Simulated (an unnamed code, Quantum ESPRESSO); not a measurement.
# Mg(0001), 4 layers, one monolayer of Li on fcc sites against a metal electrode, part 4 of 6

Wanted: the capacitance of Mg(0001), 4 layers, one monolayer of Li on fcc sites by the effective screening medium.

Quantum ESPRESSO 7.5; plane-wave DFT, PBE, GBRV ultrasoft pseudopotentials; geometry by the unnamed code with PAW datasets.

So far. Step 8 (SCF with pw.x: charge 0.0535 e): The electrode's potential over the Fermi level goes from 5.477 to 7.595 eV, the far face's from 3.726 to 3.721 eV. Step 8 (SCF with pw.x: charge 0.0535 e): Gauss's law asks for a slope of 180.95 q/A = 1.085 eV/Å in the gap; the run gives 1.084.

## Step 10: SCF with pw.x: constant Fermi level -3.5 eV

GC-SCF turns the question round: the Fermi level is set (gcscf_mu, against the electrode) and the charge is found.

mu0.in reads:

```
&control
  prefix = 'mu0'
  outdir = './out'
  pseudo_dir = './pseudo'
  calculation = 'scf'
  tprnfor = .true.
/
&system
  ibrav = 0
  nat = 5
  ntyp = 2
  ecutwfc = 40
  ecutrho = 200
  occupations = 'smearing'
  smearing = 'mv'
  degauss = 0.02
  assume_isolated = 'esm'
  esm_bc = 'bc3'
  lgcscf = .true.
  gcscf_mu = -3.5
  gcscf_conv_thr = 0.001
/
&electrons
  conv_thr = 1e-09
  mixing_beta = 0.2
  electron_maxstep = 160
  mixing_mode = 'TF'
  diagonalization = 'rmm-davidson'
  diago_rmm_conv = .false.
  diago_full_acc = .true.
/
ATOMIC_SPECIES
  Mg  24.3050  mg_pbe_v1.4.uspp.F.UPF
  Li  6.9400  li_pbe_v1.4.uspp.F.UPF
CELL_PARAMETERS angstrom
  3.20999999997226 0.00000000000000 0.00000000000000
  1.60499999998613 2.77994154612402 0.00000000000000
  0.00000000000000 0.00000000000000 25.81956000000000
ATOMIC_POSITIONS crystal
  Mg  0.666666666667 0.666666666667 -0.119285675178
  Mg  -0.000000000000 -0.000000000000 -0.018334303478
  Mg  0.666666666667 0.666666666667 0.081713022938
  Mg  -0.000000000000 -0.000000000000 0.182471041087
  Li  0.333333333333 0.333333333333 0.276151245311
K_POINTS automatic
  12 12 1 0 0 0
```

Started as:

```console
OMP_NUM_THREADS=1 mpirun -n 4 pw.x -nk 4 -in mu0.in > mu0.out
```

The log of the run:

```text
[banner, memory and clock lines left out]
Program PWSCF v.7.5 starts

          URL

     Message from routine iosys:
     eigenvalues have to be converged: diago_rmm_conv=.TRUE.
     Message from routine setup:
     using ibrav=0 with symmetry is DISCOURAGED, use correct ibrav instead

     G-vector sticks info

     bravais-lattice index     =            0
     lattice parameter (alat)  =       6.0660  a.u.
     unit-cell volume          =    1554.8415 (a.u.)^3
     number of atoms/cell      =            5
     number of atomic types    =            2
     number of electrons       =        43.00
     number of Kohn-Sham states=           26
     kinetic-energy cutoff     =      40.0000  Ry
     charge density cutoff     =     200.0000  Ry
     scf convergence threshold =      1.0E-09
     mixing beta               =       0.2000
     number of iterations used =            8  TF        mixing
     Exchange-correlation=  SLA  PW   PBX  PBC
                           (   1   4   3   4   0   0   0)

     Effective Screening Medium Method
     Boundary Conditions: Vacuum-Slab-Metal
     total charge in unit cell        =   0.0000
     grid points for fit at edges     =        4

     >>>>> Grand-Canonical SCF is activated <<<<<
     Initial Total Charge  =     0.000000 e
     Target Fermi Energy   =    -3.500000 eV
     Thr. of Fermi Energy  =     0.001000 eV
     Wave-shift of Kerker  =     0.400000 bohr^-1
     Wave-shift of Hartree =     1.500000 bohr^-1
     Mixing Rate of Fermi  =     0.050000

     celldm(1)=   6.066021  celldm(2)=   0.000000  celldm(3)=   0.000000
     celldm(4)=   0.000000  celldm(5)=   0.000000  celldm(6)=   0.000000

     crystal axes: (cart. coord. in units of alat)
               a(1) = (   1.000000   0.000000   0.000000 )
               a(2) = (   0.500000   0.866025   0.000000 )
               a(3) = (   0.000000   0.000000   8.043477 )

     reciprocal axes: (cart. coord. in units 2 pi/alat)
               b(1) = (  1.000000 -0.577350  0.000000 )
               b(2) = (  0.000000  1.154701  0.000000 )
               b(3) = (  0.000000  0.000000  0.124324 )

     PseudoPot. # 1 for Mg read from file:
     ./pseudo/mg_pbe_v1.4.uspp.F.UPF
     Pseudo is Ultrasoft, Zval = 10.0
     Generated by new atomic code, or converted to UPF format
     Using radial grid of  821 points,  7 beta functions with:
                l(1) =   0
                l(2) =   0
                l(3) =   0
                l(4) =   1
                l(5) =   1
                l(6) =   2
                l(7) =   2
     Q(r) pseudized with  8 coefficients,  rinner =    1.200   1.200   1.200
                                                       1.200   1.200

     PseudoPot. # 2 for Li read from file:
     ./pseudo/li_pbe_v1.4.uspp.F.UPF
     Pseudo is Ultrasoft, Zval =  3.0
[...]
4        Mg     tau(   4) = (   0.0000000   0.0000000   1.4677016  )
         5        Li     tau(   5) = (   0.5000000   0.2886751   2.2212161  )

     number of k points=    19  Marzari-Vanderbilt smearing, width (Ry)=  0.0200
                       cart. coord. in units 2pi/alat
        k(    1) = (   0.0000000   0.0000000   0.0000000), wk =   0.0138889
        k(    2) = (   0.0000000   0.0962250   0.0000000), wk =   0.0833333
        k(    3) = (   0.0000000   0.1924501   0.0000000), wk =   0.0833333
        k(    4) = (   0.0000000   0.2886751   0.0000000), wk =   0.0833333
        k(    5) = (   0.0000000   0.3849002   0.0000000), wk =   0.0833333
        k(    6) = (   0.0000000   0.4811252   0.0000000), wk =   0.0833333
        k(    7) = (   0.0000000  -0.5773503   0.0000000), wk =   0.0416667
        k(    8) = (   0.0833333   0.1443376   0.0000000), wk =   0.0833333
        k(    9) = (   0.0833333   0.2405626   0.0000000), wk =   0.1666667
        k(   10) = (   0.0833333   0.3367877   0.0000000), wk =   0.1666667
        k(   11) = (   0.0833333   0.4330127   0.0000000), wk =   0.1666667
        k(   12) = (   0.0833333  -0.6254628   0.0000000), wk =   0.1666667
        k(   13) = (   0.1666667   0.2886751   0.0000000), wk =   0.0833333
        k(   14) = (   0.1666667   0.3849002   0.0000000), wk =   0.1666667
        k(   15) = (   0.1666667  -0.6735753   0.0000000), wk =   0.1666667
        k(   16) = (   0.1666667  -0.5773503   0.0000000), wk =   0.0833333
        k(   17) = (   0.2500000  -0.7216878   0.0000000), wk =   0.0833333
        k(   18) = (   0.2500000  -0.6254628   0.0000000), wk =   0.1666667
        k(   19) = (   0.3333333  -0.5773503   0.0000000), wk =   0.0277778

     Dense  grid:    74445 G-vectors     FFT dimensions: (  27,  27, 225)

     Smooth grid:    53081 G-vectors     FFT dimensions: (  25,  25, 200)

     Initial potential from superposition of free atoms

     starting charge      41.3483, renormalised to      43.0000

     negative rho (up, down):  5.480E-04 0.000E+00
     Starting wfcs are   25 randomized atomic wfcs +    1 random wfcs

     Self-consistent Calculation

     iteration #  1     ecut=    40.00 Ry     beta= 0.20
     Davidson diagonalization with overlap
     ethr =  1.00E-05,  avg # of iterations = 83.6

     negative rho (up, down):  1.523E-02 0.000E+00

     total energy              =    -516.25258705 Ry
     estimated scf accuracy    <       1.90666485 Ry

     total charge of GC-SCF    =       0.02154879 e
     the Fermi energy          =       6.43541667 eV
                        (error :       9.93541667 eV)

     iteration #  2     ecut=    40.00 Ry     beta= 0.20
     Davidson diagonalization with overlap
     ethr =  1.00E-05,  avg # of iterations = 99.8

     negative rho (up, down):  1.411E-02 0.000E+00

     total energy              =    -511.79673822 Ry
     estimated scf accuracy    <       1.05100436 Ry

     total charge of GC-SCF    =       0.02380023 e
     the Fermi energy          =      -2.65483994 eV
                        (error :       0.84516006 eV)

     iteration #  3     ecut=    40.00 Ry     beta= 0.20
     RMM-DIIS diagonalization
     c_bands:  5 eigenvalues not converged
[MPI's abort notice left out]

"abort". This may have caused other processes in the application to be
terminated by signals sent by prterun (as reported here).
```

The run ended with an error.

## Step 11: Ground state: constant Fermi level -3.0 eV

mu1.in is the input of step 10 with these lines changed:

```diff
@@ -1,3 +1,3 @@
 &control
-  prefix = 'mu0'
+  prefix = 'mu1'
   outdir = './out'
@@ -19,3 +19,3 @@
   lgcscf = .true.
-  gcscf_mu = -3.5
+  gcscf_mu = -3.0
   gcscf_conv_thr = 0.001
```

Started as:

```console
OMP_NUM_THREADS=1 mpirun -n 4 pw.x -nk 4 -in mu1.in > mu1.out
```

The log of the run:

```text
[banner, memory and clock lines left out]
Program PWSCF v.7.5 starts

          URL

     Message from routine iosys:
     eigenvalues have to be converged: diago_rmm_conv=.TRUE.
     Message from routine setup:
     using ibrav=0 with symmetry is DISCOURAGED, use correct ibrav instead

     G-vector sticks info

     bravais-lattice index     =            0
     lattice parameter (alat)  =       6.0660  a.u.
     unit-cell volume          =    1554.8415 (a.u.)^3
     number of atoms/cell      =            5
     number of atomic types    =            2
     number of electrons       =        43.00
     number of Kohn-Sham states=           26
     kinetic-energy cutoff     =      40.0000  Ry
     charge density cutoff     =     200.0000  Ry
     scf convergence threshold =      1.0E-09
     mixing beta               =       0.2000
     number of iterations used =            8  TF        mixing
     Exchange-correlation=  SLA  PW   PBX  PBC
                           (   1   4   3   4   0   0   0)

     Effective Screening Medium Method
     Boundary Conditions: Vacuum-Slab-Metal
     total charge in unit cell        =   0.0000
     grid points for fit at edges     =        4

     >>>>> Grand-Canonical SCF is activated <<<<<
     Initial Total Charge  =     0.000000 e
     Target Fermi Energy   =    -3.000000 eV
     Thr. of Fermi Energy  =     0.001000 eV
     Wave-shift of Kerker  =     0.400000 bohr^-1
     Wave-shift of Hartree =     1.500000 bohr^-1
     Mixing Rate of Fermi  =     0.050000

     celldm(1)=   6.066021  celldm(2)=   0.000000  celldm(3)=   0.000000
     celldm(4)=   0.000000  celldm(5)=   0.000000  celldm(6)=   0.000000

     crystal axes: (cart. coord. in units of alat)
               a(1) = (   1.000000   0.000000   0.000000 )
               a(2) = (   0.500000   0.866025   0.000000 )
               a(3) = (   0.000000   0.000000   8.043477 )

     reciprocal axes: (cart. coord. in units 2 pi/alat)
               b(1) = (  1.000000 -0.577350  0.000000 )
               b(2) = (  0.000000  1.154701  0.000000 )
               b(3) = (  0.000000  0.000000  0.124324 )

     PseudoPot. # 1 for Mg read from file:
     ./pseudo/mg_pbe_v1.4.uspp.F.UPF
     Pseudo is Ultrasoft, Zval = 10.0
     Generated by new atomic code, or converted to UPF format
     Using radial grid of  821 points,  7 beta functions with:
                l(1) =   0
                l(2) =   0
                l(3) =   0
                l(4) =   1
                l(5) =   1
                l(6) =   2
                l(7) =   2
     Q(r) pseudized with  8 coefficients,  rinner =    1.200   1.200   1.200
                                                       1.200   1.200

     PseudoPot. # 2 for Li read from file:
     ./pseudo/li_pbe_v1.4.uspp.F.UPF
     Pseudo is Ultrasoft, Zval =  3.0
[...]
4        Mg     tau(   4) = (   0.0000000   0.0000000   1.4677016  )
         5        Li     tau(   5) = (   0.5000000   0.2886751   2.2212161  )

     number of k points=    19  Marzari-Vanderbilt smearing, width (Ry)=  0.0200
                       cart. coord. in units 2pi/alat
        k(    1) = (   0.0000000   0.0000000   0.0000000), wk =   0.0138889
        k(    2) = (   0.0000000   0.0962250   0.0000000), wk =   0.0833333
        k(    3) = (   0.0000000   0.1924501   0.0000000), wk =   0.0833333
        k(    4) = (   0.0000000   0.2886751   0.0000000), wk =   0.0833333
        k(    5) = (   0.0000000   0.3849002   0.0000000), wk =   0.0833333
        k(    6) = (   0.0000000   0.4811252   0.0000000), wk =   0.0833333
        k(    7) = (   0.0000000  -0.5773503   0.0000000), wk =   0.0416667
        k(    8) = (   0.0833333   0.1443376   0.0000000), wk =   0.0833333
        k(    9) = (   0.0833333   0.2405626   0.0000000), wk =   0.1666667
        k(   10) = (   0.0833333   0.3367877   0.0000000), wk =   0.1666667
        k(   11) = (   0.0833333   0.4330127   0.0000000), wk =   0.1666667
        k(   12) = (   0.0833333  -0.6254628   0.0000000), wk =   0.1666667
        k(   13) = (   0.1666667   0.2886751   0.0000000), wk =   0.0833333
        k(   14) = (   0.1666667   0.3849002   0.0000000), wk =   0.1666667
        k(   15) = (   0.1666667  -0.6735753   0.0000000), wk =   0.1666667
        k(   16) = (   0.1666667  -0.5773503   0.0000000), wk =   0.0833333
        k(   17) = (   0.2500000  -0.7216878   0.0000000), wk =   0.0833333
        k(   18) = (   0.2500000  -0.6254628   0.0000000), wk =   0.1666667
        k(   19) = (   0.3333333  -0.5773503   0.0000000), wk =   0.0277778

     Dense  grid:    74445 G-vectors     FFT dimensions: (  27,  27, 225)

     Smooth grid:    53081 G-vectors     FFT dimensions: (  25,  25, 200)

     Initial potential from superposition of free atoms

     starting charge      41.3483, renormalised to      43.0000

     negative rho (up, down):  5.480E-04 0.000E+00
     Starting wfcs are   25 randomized atomic wfcs +    1 random wfcs

     Self-consistent Calculation

     iteration #  1     ecut=    40.00 Ry     beta= 0.20
     Davidson diagonalization with overlap
     ethr =  1.00E-05,  avg # of iterations = 83.6

     negative rho (up, down):  1.538E-02 0.000E+00

     total energy              =    -516.21806473 Ry
     estimated scf accuracy    <       1.91448672 Ry

     total charge of GC-SCF    =       0.02037209 e
     the Fermi energy          =       6.46041667 eV
                        (error :       9.46041667 eV)

     iteration #  2     ecut=    40.00 Ry     beta= 0.20
     Davidson diagonalization with overlap
     ethr =  1.00E-05,  avg # of iterations = 98.3

     negative rho (up, down):  1.428E-02 0.000E+00

     total energy              =    -511.80253464 Ry
     estimated scf accuracy    <       1.05316531 Ry

     total charge of GC-SCF    =       0.02159474 e
     the Fermi energy          =      -2.55557971 eV
                        (error :       0.44442029 eV)

     iteration #  3     ecut=    40.00 Ry     beta= 0.20
     RMM-DIIS diagonalization
     c_bands:  5 eigenvalues not converged
[MPI's abort notice left out]

"abort". This may have caused other processes in the application to be
terminated by signals sent by prterun (as reported here).
```

The run ended with an error.

(Continued in part 5 of 6.)

[Logs are printed without paths, hosts, clocks, repeated set-up lines and the standing remarks that a program may print on its own settings, such as how far it seeks lower states.]

[Hosts, paths, dates, database ids (printed as entryN), source tags and the programs' standing remarks are cut or masked in the printed files.]

[Maps of the electrostatic potential energy from the unnamed code leave out the sawtooth potential of an applied field or a dipole correction, so their vacuum need not be flat; planar profiles and work functions include it.]
